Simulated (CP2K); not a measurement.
Two runs for the N K edge of 3-methoxypyridine. Run A: CP2K XAS_TDP, all-electron GAPW, PBEh(45%), aug-cc-pVDZ, TDA, no relativity. Run B differs in one setting.

First lines with a strength over 0.0015. A:

```tsv
atom	energy (eV)	states	strength, one atom
N7 (bonded to 2 C)	394.78	1	0.0528
	401.69	1	0.0022
	402.10	1	0.0048
	402.17	1	0.0025
	402.42	1	0.0021
```

B:

```tsv
atom	energy (eV)	states	strength, one atom
N7 (bonded to 2 C)	395.33	1	0.0528
	402.24	1	0.0022
	402.64	1	0.0048
	402.71	1	0.0025
	402.96	1	0.0021
```

Question: Which was it: scalar relativity switched on, GW2X switched on, the functional, the basis?

Scalar relativity switched on. Relativity shifts all lines of an element by nearly the same amount and keeps their strengths. Against PBEh(45%) in aug-cc-pVDZ, the leading line moves by +0.55 eV, to 395.33 eV.

What the underlying runs cost (CP2K, core-level spectrum, PBEh(45%), all-electron, C6H7NO, 15 atoms, basis aug-cc-pVDZ): 2 runs, 3.1 to 3.2 min each, on 2 threads of Arm Neoverse V1, shared host.

[Banner, clock and machine lines of the logs are left out without a mark of their own.]

[Logs are printed without paths, hosts, clocks, repeated set-up lines and the standing remarks that a program may print on its own settings, such as how far it seeks lower states.]

[Hosts, paths, dates, database ids (printed as entryN), source tags and the programs' standing remarks are cut or masked in the printed files.]
